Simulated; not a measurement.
**What SnGe (model cell, started as rocksalt type) distorts into**

Aim: this structure of SnGe (model cell, started as rocksalt type) is to be tested for unstable modes, and one is followed downhill.

Method: DFT PBEsol, scalar-relativistic, plane waves, PAW.

The structure was built from a prototype and need not be the compound's stable phase.

## 1. The starting structure

Symmetry: Fm-3m, No. 225, cubic system. Conventional cell: a = 5.704 Å, b = 5.704 Å, c = 5.704 Å, α = 90.00°, β = 90.00°, γ = 90.00°. Nearest to Sn lie 6 Ge at 2.85 Å. Nearest to Ge lie 6 Sn at 2.85 Å. Farther neighbours are not listed.

Coordinates:

```cif
data_structure
_symmetry_space_group_name_H-M 'Fm-3m'
_symmetry_Int_Tables_number 225
_cell_length_a 5.7038
_cell_length_b 5.7038
_cell_length_c 5.7038
_cell_angle_alpha 90.000
_cell_angle_beta 90.000
_cell_angle_gamma 90.000
_cell_volume 185.57
loop_
_atom_site_label
_atom_site_type_symbol
_atom_site_symmetry_multiplicity
_atom_site_Wyckoff_symbol
_atom_site_fract_x
_atom_site_fract_y
_atom_site_fract_z
_atom_site_occupancy
Sn1 Sn 4 a 0.00000 0.00000 0.00000 1
Ge1 Ge 4 b 0.50000 0.00000 0.00000 1
```

## 2. Response at finite wavevector

The cell comes from relaxations at this level that are not shown. Stability and thermal properties need the whole zone. Linear response on a 4×4×4 q mesh gives force constants as far as a supercell of that size would.

Input file input.yaml:

```yaml
crystal:
  lattice:
    - [0.0, 2.8519116412, 2.8519116412]
    - [2.8519116412, 0.0, 2.8519116412]
    - [2.8519116412, 2.8519116412, 0.0]
  atoms:
    - { symbol: Sn, position: [0.0, 0.0, 0.0] }
    - { symbol: Ge, position: [0.5, 0.5, 0.5] }
kpoints:
  mp_grid: { grid: [12, 12, 12] }
hamiltonian:
  xc: pbesol
scf:
  occupations: { method: methfessel_paxton, width: 0.15 }
output:
  eigenvalues: true
phonons:
  method: dfpt
  qmesh: [4, 4, 4]
  temperatures: { t_max: 1000, t_step: 50 }
  qpath:
    path:
      - [[0.0, 0.0, 0.0], [0.5, 0.0, 0.5], [0.625, 0.25, 0.625]]
      - [[0.375, 0.375, 0.75], [0.0, 0.0, 0.0], [0.5, 0.5, 0.5], [0.5, 0.25, 0.75], [0.5, 0.0, 0.5]]
    npoints: 10
```

Run with:

```sh
dft run input.yaml --threads 4 --pin off --max-ram 7168MiB --backend cpu --events-out ev --progress --plain --runs-dir out
```

Numbers of over 12 decimals in the logs are rounded to 6 here.

Log:

```text
Engine: dft, aarch64-unknown-linux-gnu
Pseudopotentials: kind: paw
Pseudopotential: Sn, paw, valence charge 14, recommended cutoff 420 eV (normal), Sn.paw
Pseudopotential: Ge, paw, valence charge 14, recommended cutoff 420 eV (normal), Ge.paw
Functional definition: PBEsol
  exchange = pbesol_x
  correlation = pbesol_c
Crystal: 2 atoms, lattice volume = 46.391 Å³
Basis set: ecut = 420 eV, 893 PW (Γ), exchange–correlation on 54×54×54 points (8 copies of the dense FFT grid, shifted against one another)
Bands: 18, of which v1, the nominal top of the filled ones, is band 14 counted from 1 (13 counted from 0)
Symmetry: 48 space group operations
k-points: 72 of 1728
Non-local potential: Sn, projectors of the file, l = 0: 2, l = 1: 2, l = 2: 2, l = 3: 2
Non-local potential: Ge, projectors of the file, l = 0: 2, l = 1: 2, l = 2: 3, l = 3: 1
PAW form: soft (Blöchl's): semilocal exchange-correlation on the pseudo side does not see the compensation charge
PAW frozen core: Sn, regenerated for the run's functional, and the local potential with it (the file was generated under x = pbe(κ = 0.804, μ = 0.219515), c = pbe(β = 0.066725))
PAW frozen core: Ge, regenerated for the run's functional, and the local potential with it (the file was generated under x = pbe(κ = 0.804, μ = 0.219515), c = pbe(β = 0.066725))
PAW one-centre angular grid: Sn, 590 points (default); XC on 64 Gauss nodes
PAW one-centre angular grid: Ge, 590 points (default); XC on 64 Gauss nodes
Initial density: superposition of atomic densities (neutral atoms: chi_scale 0, normalization atom), corrected by the library's trained network
Initial wavefunctions: pseudopotential atomic-orbital guess
Functional: x = pbesol(κ = 0.804, μ = 0.123457), c = pbesol(β = 0.046)
SCF iter   1: F=—  HF=-10203.028061 eV  |F-HF|=—  |Δ(HF+E_count)|=         —  Δρ=2.72e-3  dr2=3.05e-3  ethr=1.77e-3  ⟨swp⟩=5.3  Hψ=6018  notcnv=0
preconditioner: auto → Kerker (q_TF=auto, 2.508 Å⁻¹)  [metal: Δε(μ)=0.046 eV  Ē_g=21.855 eV  σ=0.150 eV  W_gap=0.26  n_scr=14 (ndim 8)  ℏωp=28.8 eV  f_vac=0.000  D(μ)=1.24/eV (n_scr^D=8)]
SCF iter   2: F=—  HF=-10203.026174 eV  |F-HF|=—  |Δ(HF+E_count)|=   1.89e-3  S|Δr|=    0.00e0  Δρ=1.76e-3  dr2=1.35e-3  ethr=1.09e-5  ⟨swp⟩=2.4  Hψ=2873  notcnv=0
SCF iter   3: F=—  HF=-10203.025928 eV  |F-HF|=—  |Δ(HF+E_count)|=   2.45e-4  S|Δr|=    0.00e0  Δρ=5.76e-4  dr2=1.56e-4  ethr=4.82e-6  ⟨swp⟩=2.0  Hψ=1920  notcnv=0
SCF iter   4: F=—  HF=-10203.025872 eV  |F-HF|=—  |Δ(HF+E_count)|=   5.66e-5  S|Δr|=    0.00e0  Δρ=2.58e-4  dr2=4.02e-5  ethr=5.56e-7  ⟨swp⟩=2.5  Hψ=2344  notcnv=0
SCF iter   5: F=—  HF=-10203.025873 eV  |F-HF|=—  |Δ(HF+E_count)|=   1.12e-6  S|Δr|=    0.00e0  Δρ=9.02e-5  dr2=4.43e-6  ethr=1.44e-7  ⟨swp⟩=2.0  Hψ=2077  notcnv=0
SCF iter   6: F=—  HF=-10203.025870 eV  |F-HF|=—  |Δ(HF+E_count)|=   2.40e-6  S|Δr|=    0.00e0  Δρ=8.52e-5  dr2=1.65e-6  ethr=1.58e-8  ⟨swp⟩=2.0  Hψ=2294  notcnv=0
SCF iter   7: F=—  HF=-10203.025869 eV  |F-HF|=—  |Δ(HF+E_count)|=   1.07e-6  S|Δr|=    0.00e0  Δρ=2.10e-5  dr2=1.15e-7  ethr=5.91e-9  ⟨swp⟩=2.0  Hψ=2080  notcnv=0
SCF iter   8: F=—  HF=-10203.025869 eV  |F-HF|=—  |Δ(HF+E_count)|=   1.01e-7  S|Δr|=    0.00e0  Δρ=2.68e-6  dr2=5.48e-9  ethr=4.10e-10  ⟨swp⟩=2.0  Hψ=2293  notcnv=0
SCF iter   9: F=—  HF=-10203.025869 eV  |F-HF|=—  |Δ(HF+E_count)|=  4.15e-10  S|Δr|=    0.00e0  Δρ=1.92e-6  dr2=1.35e-9  ethr=1.96e-11  ⟨swp⟩=2.0  Hψ=2247  notcnv=0
SCF iter  10: F=—  HF=-10203.025869 eV  |F-HF|=—  |Δ(HF+E_count)|=  7.60e-10  S|Δr|=    0.00e0  Δρ=1.89e-7  dr2=1.42e-11  ethr=4.82e-12  ⟨swp⟩=2.0  Hψ=1956  notcnv=0
SCF iter  11: F=-10203.025869 eV  HF=-10203.025869 eV  |F-HF|=0.00e0  |Δ(HF+E_count)|=  7.28e-12  S|Δr|=    0.00e0  Δρ=1.03e-8  dr2=4.68e-14  ethr=1.00e-12  ⟨swp⟩=5.7  Hψ=5444  notcnv=0
SCF 1 converged in 11 iterations: F = -10203.025869 eV  dr2 = 4.68e-14
  greatest PAW one-centre occupation: 0.998 electrons in one spin orbital (limit 2), on the Ge atom at site 1 (counted from 0), in its partial waves of l = 2
Initial density: read from a saved state, or passed on in memory by an earlier SCF of this step, an earlier step, the calling program or the single point that the run made first
iter 1 solved again at ethr=2.33e-7 eV; its pass at ethr=3.10e-3 eV (dr2=6.51e-5 eV) is discarded
SCF iter   1: F=—  HF=-10203.025867 eV  |F-HF|=—  |Δ(HF+E_count)|=         —  Δρ=1.06e-6  dr2=4.97e-10  ethr=2.33e-7  ⟨swp⟩=2.4  Hψ=8958  notcnv=0
eigensolver tolerance schedule: the retry pair's looser diagonalisation over-reported the residual by 131142.87 of it (diagonalisation noise at an unbounded share of the residual, at the tolerance the schedule requests for it); recorded, not acted on — ethr = c·dr2/N_el stays at c = 1.0e-1
preconditioner: auto → Kerker (q_TF=auto, 2.508 Å⁻¹)  [metal: Δε(μ)=0.040 eV  Ē_g=21.908 eV  σ=0.150 eV  W_gap=0.22  n_scr=14 (ndim 8)  ℏωp=28.8 eV  f_vac=0.000  D(μ)=1.26/eV (n_scr^D=14)]
SCF iter   2: F=—  HF=-10203.025869 eV  |F-HF|=—  |Δ(HF+E_count)|=   1.74e-6  S|Δr|=    0.00e0  Δρ=5.92e-7  dr2=1.17e-10  ethr=1.77e-12  ⟨swp⟩=4.0  Hψ=3479  notcnv=0
SCF iter   3: F=—  HF=-10203.025869 eV  |F-HF|=—  |Δ(HF+E_count)|=  7.46e-11  S|Δr|=    0.00e0  Δρ=3.57e-7  dr2=4.66e-11  ethr=1.00e-12  ⟨swp⟩=2.5  Hψ=1675  notcnv=0
SCF iter   4: F=—  HF=-10203.025869 eV  |F-HF|=—  |Δ(HF+E_count)|=  2.18e-11  S|Δr|=    0.00e0  Δρ=2.20e-7  dr2=2.08e-11  ethr=1.00e-12  ⟨swp⟩=1.0  Hψ=1296  notcnv=0
SCF iter   5: F=—  HF=-10203.025869 eV  |F-HF|=—  |Δ(HF+E_count)|=  3.64e-12  S|Δr|=    0.00e0  Δρ=1.73e-7  dr2=1.30e-11  ethr=1.00e-12  ⟨swp⟩=2.1  Hψ=2617  notcnv=0
SCF iter   6: F=-10203.025869 eV  HF=-10203.025869 eV  |F-HF|=9.09e-12  |Δ(HF+E_count)|=  3.64e-12  S|Δr|=    0.00e0  Δρ=1.32e-7  dr2=8.09e-12  ethr=1.00e-12  ⟨swp⟩=2.0  Hψ=2383  notcnv=0
SCF 2 converged in 6 iterations: F = -10203.025869 eV  dr2 = 8.09e-12
phonons: the bands overlap, so this run is a metal and interpolates without the dipole-dipole term. If the crystal is really an insulator or semiconductor, its LO-TO splitting is missing
NSCF: frozen V_eff on 72 k-points
NSCF: frozen V_eff on 163 k-points
DFPT response loops at q = (0, 0, 0) (fractional): preconditioner auto → Kerker (q_TF=auto, 2.508 Å⁻¹) (partly filled bands, converged f_vac=0.000); β = 1.00, the filter's whole step (`scf.mixing.beta` (0.50) is not read by the response loops under this deck's `scf.mixing.preconditioner`; to damp them name `kerker` or `kerker_dos`, under which they read `scf.mixing.beta`, and type it under 1.00, their step now; both keys bind the ground state too); Broyden in place of MSR1
NSCF: frozen V_eff on 1872 k-points
DFPT response loops at q = (0, 0, 0.25) (fractional): mixed as the last ones told, above
NSCF: frozen V_eff on 952 k-points
DFPT response loops at q = (0, 0, -0.5) (fractional): mixed as the last ones told, above
NSCF: frozen V_eff on 1020 k-points
DFPT response loops at q = (0, 0.25, 0.25) (fractional): mixed as the last ones told, above
NSCF: frozen V_eff on 3456 k-points
DFPT response loops at q = (0, 0.25, -0.5) (fractional): mixed as the last ones told, above
NSCF: frozen V_eff on 1872 k-points
DFPT response loops at q = (0, 0.25, -0.25) (fractional): mixed as the last ones told, above
NSCF: frozen V_eff on 560 k-points
DFPT response loops at q = (0, -0.5, -0.5) (fractional): mixed as the last ones told, above
NSCF: frozen V_eff on 1020 k-points
DFPT response loops at q = (0.25, -0.5, -0.25) (fractional): mixed as the last ones told, above
SCF converged after 11 iterations
Stability not checked: this state was not tested for a lower state beside it, because cold or Methfessel-Paxton smearing, or corrected tetrahedra, fill the levels in a way that the test cannot read (fill_not_monotonic; see scf.lower_state_search)
Free energy (F): -10203.025869 eV
Harris-Foulkes:  -10203.025869 eV  (|F-HF|=0.00e0)
Internal energy: -10203.026032 eV  (E = F + TS)
E sigma→0 (E₀):  -10203.025910 eV
Entropy (-TS):   0.000163 eV (0.081 meV/atom)
Fermi energy:    10.446090 eV
--- Per-component energies (eV) ---
  E_band       = -204.788288
  E_kinetic    = 298.408985
  E_local      = -3106.677555  (includes V_loc(G=0)·N_el)
  E_nonlocal   = 387.542076
  E_hartree    = 1521.133556
  E_xc         = -454.467443
  E_vxc        = -161.947546  (∫ρ·V_xc dr)
  E_paw        = -6042.300763  (= ΣΔE_a)
  E_vpaw       = -664.381644  (= ΣTr[D̂ρ^β])
  E_aug_tail   = 0.000271  (compensation charges beyond the density's cutoff)
  E_ewald      = -2807.867936
  E_core_change = 1.202776  (= ΣΔE_core)
  E_smearing   = 0.000163  (= −TS)
  E_closure    = -0.000000  (closes the sum)
  Σ components = -10203.025869   (vs F -10203.025869, Δ=0.00e0)
--- Band table (eV; the first three rows and the last of 72) ---
  k-point 0: bands = [... 10 lower, -1.5869, 9.9342, 10.6039, 10.6039, 10.6039, 16.6386, 16.6386, 16.6386]
  k-point 1: bands = [... 10 lower, -1.4927, 8.8067, 10.6071, 10.6071, 11.4826, 16.0777, 16.0777, 16.1513]
  k-point 2: bands = [... 10 lower, -1.2105, 7.3072, 10.6322, 10.6322, 12.1998, 15.0629, 15.0629, 15.4806]
  k-point 71: bands = [... 10 lower, 2.5305, 3.6316, 6.2155, 6.2155, 12.8837, 13.2665, 17.0914, 17.0914]
--- Phonons (Γ-DFPT): 2 representative perturbations + reference (Σ response iterations 6) ---
  ASR residual: 2.696e-5 → 0.000e0 eV/Å²; symmetrization residual: 4.812e-6 eV/Å²
  ASR residual per site (eV/Å²): 7.31e-6 2.70e-5
  Γ frequencies (cm⁻¹): 0.00 0.00 0.00 137.88 137.88 137.88
--- Phonons (arbitrary-q DFPT): 8 irreducible q on the 4×4×4 mesh ---
  q = [0.0000, 0.0000, 0.0000] (star 1, of the zone-centre solve; hermiticity 3.05e-6, symmetrization 4.62e-12): -0.00 -0.00 0.00 137.88 137.88 137.88
  q = [0.0000, 0.0000, 0.2500] (star 8, 2 solved perturbations on 936 of 1728 k-point pairs; hermiticity 1.84e-6, symmetrization 5.10e-12): 57.64 57.64 78.22 103.42 103.42 109.54
  q = [0.0000, 0.0000, -0.5000] (star 4, 2 solved perturbations on 476 of 1728 k-point pairs; hermiticity 8.12e-12, symmetrization 6.69e-12): 92.01 92.01 109.50 109.50 116.83 130.20
  q = [0.0000, 0.2500, 0.2500] (star 6, 4 solved perturbations in 1608 linear systems a pass and spin channel, the states on 510 of 1728 k-point pairs; hermiticity 1.66e-6, symmetrization 8.61e-13): 12.02 12.02 95.09 107.46 142.77 142.77
  q = [0.0000, 0.2500, -0.5000] (star 24, 4 solved perturbations in 5328 linear systems a pass and spin channel, the states on 1728 of 1728 k-point pairs; hermiticity 3.74e-6, symmetrization 3.97e-12): 56.84 68.41 73.99 126.03 133.46 149.84
  q = [0.0000, 0.2500, -0.2500] (star 12, 4 solved perturbations in 2892 linear systems a pass and spin channel, the states on 936 of 1728 k-point pairs; hermiticity 1.95e-6, symmetrization 6.12e-13): 35.74 79.60 103.10 103.43 119.38 137.51
  q = [0.0000, -0.5000, -0.5000] (star 3, 4 solved perturbations in 886 linear systems a pass and spin channel, the states on 280 of 1728 k-point pairs; hermiticity 6.76e-6, symmetrization 1.76e-11): -10.99 -10.99 37.73 152.78 154.62 154.62
  q = [0.2500, -0.5000, -0.2500] (star 6, 4 solved perturbations in 1544 linear systems a pass and spin channel, the states on 510 of 1728 k-point pairs; hermiticity 3.75e-6, symmetrization 8.67e-12): 37.42 37.42 98.37 121.16 145.99 145.99
  sum rule: each row above includes the acoustic sum rule's correction from the zone centre's row sums; it moved no ω² by more than (0.32 cm⁻¹)²
  mesh force constants: q→R imaginary residual 7.94e-18; ASR residual 2.696e-5 → 0.000e0 eV/Å²; symmetrization residual 3.997e-15 eV/Å²
  interpolated dispersion: 62 rows × 6 modes
  density of states and harmonic sums: on the 20×20×20 q-mesh, interpolated from the force constants of a 4×4×4 supercell (no non-analytic term)
  largest difference from the sums on the solved wave vectors: F 2.36e-2 eV, S 3.13e-5 and C_V 7.76e-6 eV/K
  zero-point energy: 0.035704 eV/cell   skipped modes (ω ≤ 0): 27, of them read as no rigid motion or as one in doubt: 24 (5.025e-2 modes/cell left out, lowest -19.95 cm⁻¹)   left out of the sums: 8.44e-3 of the cell's modes: C_V's classical limit lies that fraction below 3 k_B per atom; for a crystal, a wire or a layer, F and S can be off by more, and a phonons.interpolated_qmesh denser along its periods is the remedy for the sampling
```

Run time: 11 min. Hardware: 4 threads of Arm Neoverse N1, shared host; peak memory 3.5 GiB.

Reading the cycles: dr2 is the Hartree energy of the density residual (eV), the measure of convergence; HF is the Harris–Foulkes estimate of the energy, which meets the free energy F at convergence.

This step gave:

- volume per atom: 23.20 Å³
- gap on the k-mesh: 0 eV
- sum-rule residual before enforcement: 2.70e-5 eV/Å²
- lowest frequency on the path: -19.95 cm⁻¹
- point group: m-3m
- highest frequency on the path or at a solved wavevector: 159 cm⁻¹
- highest optical mode at the zone centre (no LO-TO term): 137.9 cm⁻¹
- lowest optical zone-centre mode: 137.9 cm⁻¹
- lowest mode on the q mesh (acoustic modes at Γ apart): -10.99 cm⁻¹

Frequencies (cm⁻¹) solved at each irreducible wavevector; negative means imaginary. Frequencies by wavevector, by row:

| q in reciprocal lattice units | star | mode 1 | mode 2 | mode 3 | mode 4 | mode 5 | mode 6 |
| --- | --- | --- | --- | --- | --- | --- | --- |
| 0 0 0 | 1 | 0 | 0 | 0 | 137.9 | 137.9 | 137.9 |
| 0 0 0.25 | 8 | 57.6 | 57.6 | 78.2 | 103.4 | 103.4 | 109.5 |
| 0 0 -0.5 | 4 | 92 | 92 | 109.5 | 109.5 | 116.8 | 130.2 |
| 0 0.25 0.25 | 6 | 12 | 12 | 95.1 | 107.5 | 142.8 | 142.8 |
| 0 0.25 -0.5 | 24 | 56.8 | 68.4 | 74 | 126 | 133.5 | 149.8 |
| 0 0.25 -0.25 | 12 | 35.7 | 79.6 | 103.1 | 103.4 | 119.4 | 137.5 |
| 0 -0.5 -0.5 | 3 | -11 | -11 | 37.7 | 152.8 | 154.6 | 154.6 |
| 0.25 -0.5 -0.25 | 6 | 37.4 | 37.4 | 98.4 | 121.2 | 146 | 146 |

Interpolated from a 4×4×4 q mesh. Phonon branches along the path, in cm⁻¹:

```
    point  branch 1  branch 2  branch 3  branch 4  branch 5  branch 6
        Γ         0         0         0       138       138       138
  halfway        12        12        95       108       143       143
        X       -11       -11        38       153       155       155
  halfway        31        38        38       145       148       156
        U        39        58        75       126       134       159
jump to K        39        58        75       126       134       159
  halfway        32        81        90        92       110       125
        Γ         0         0         0       138       138       138
  halfway        58        58        78       103       103       110
        L        92        92       110       110       117       130
  halfway        66        70        99       111       138       140
        W        37        37        98       121       146       146
  halfway        18        39        65       140       142       156
        X       -11       -11        38       153       155       155
```

The phonon branches as a text plot (rows in cm⁻¹):

```
    155 |        ***********                                *****
    148 |       * ***  *    *                           ****  *
    140 |*     * *      **   **       **             ****  ***
    133 | *****          **    *    **  **       *****      **
    125 |       *         ***   *****     *    **  **      *
    118 |  *               * ***  **       *  * ***     ***
    111 |   *  *            *   ****       *** *********
    103 |    **             **** *          * **   ***
     96 |      **              *             **  *    ******
     88 |    **            *    *            * ** **
     81 |        *           *****          * *     *       *
     73 |                 * *                *       **      *
     66 |         **     * *     *         *          *
     58 |   *             *       **        *          *
     51 |           *   **                *             *     *
     43 |               *         **       *             *  *
     36 |  *         ***********    *                    *** ****
     29 |              *        **       **                 *  *
     21 | * ***                   ****                       *
     14 |  *   *      *             *   **                    *
      6 | *           *              *  *                       *
     -1 |*                            **
     -9 |            *                                         **
    -16 |       *****
         Γ           X  U|K            Γ         L        W     X
```

Symmetry leaves 8 wavevectors to solve. The lowest mode among them, the acoustic zeros apart, lies at q = (0, -0.5, -0.5) and is imaginary, 11.0i cm⁻¹, so the energy falls along it. Between them the interpolated path dips to 20i cm⁻¹.

## 3. The mode frozen in, largest atomic shift 0 Å

The mode followed lies at q = (0, -0.5, -0.5) with frequency 11.0i cm⁻¹ and is 2-fold degenerate, the softest among the wavevectors solved. At small amplitude the distorted cell has space group no. 59 by a symmetry search on the positions. The undistorted cell that holds it gives the zero of energy on the same k mesh.

System of this step: SnGe (model cell, started as rocksalt type). Symmetry: Fm-3m, No. 225, cubic system. Conventional cell: a = 5.704 Å, b = 5.704 Å, c = 5.704 Å, α = 90.00°, β = 90.00°, γ = 90.00°. Sn has 6 Ge at 2.85 Å nearest. Nearest to Ge lie 6 Sn at 2.85 Å. Farther neighbours are not listed.

Input file input.yaml:

```yaml
crystal:
  lattice:
    - [0.0, -2.8519116412, -2.8519116412]
    - [0.0, 2.8519116412, -2.8519116412]
    - [5.7038232824, 0.0, 0.0]
  atoms:
    - { symbol: Sn, position: [0.5, 0.5, 0.5] }
    - { symbol: Sn, position: [0.0, 0.0, 0.0] }
    - { symbol: Ge, position: [0.5, 0.5, 0.0] }
    - { symbol: Ge, position: [0.0, 0.0, 0.5] }
kpoints:
  mp_grid: { grid: [10, 10, 6] }
hamiltonian:
  xc: pbesol
scf:
  occupations: { method: methfessel_paxton, width: 0.15 }
output:
  forces: true
  stress: true
  eigenvalues: true
```

Log:

```text
[...]
Crystal: 4 atoms, lattice volume = 92.783 Å³
Basis set: ecut = 420 eV, 1827 PW (Γ), exchange–correlation on 54×54×80 points (8 copies of the dense FFT grid, shifted against one another)
Bands: 34, of which v1, the nominal top of the filled ones, is band 28 counted from 1 (27 counted from 0)
Symmetry: 32 space group operations
[...]
k-points: 84 of 600
[...]
k-point 0: bands = [... 24 lower, 7.9694, 7.9694, 9.9357, 10.5961, 10.6106, 10.6106, 13.3518, 16.6358, ... 2 higher]
  k-point 1: bands = [... 24 lower, 8.0934, 8.0934, 8.7813, 10.3316, 10.3316, 12.0330, 13.4651, 15.0008, ... 2 higher]
  k-point 2: bands = [... 24 lower, 7.8695, 8.4546, 8.4546, 9.6994, 9.6994, 12.4388, 13.8050, 14.0664, ... 2 higher]
  k-point 83: bands = [... 24 lower, 6.2195, 6.2195, 6.2195, 6.2195, 12.8828, 12.8828, 13.2604, 13.2604, ... 2 higher]
[key lines of the parts left out:]
SCF converged after 8 iterations
Free energy (F): -20406.030087 eV
Fermi energy:    10.429737 eV
P = ⅓ Tr σ = 0.0686 GPa (0.686 kbar)
```

It took 7.7 s on 4 threads; peak memory 0.51 GiB; 29 s of CPU time.

This step gave:

```
pressure                         : 0.06855 GPa
energy from the undistorted cell : 0 meV/atom
```

The run ends at a pressure of 0.07 GPa.

[end of part 1 of 3]

[Logs are printed without paths, hosts, clocks, repeated set-up lines and the standing remarks that a program may print on its own settings, such as how far it seeks lower states.]

[Hosts, paths, dates, database ids (printed as entryN), source tags and the programs' standing remarks are cut or masked in the printed files.]
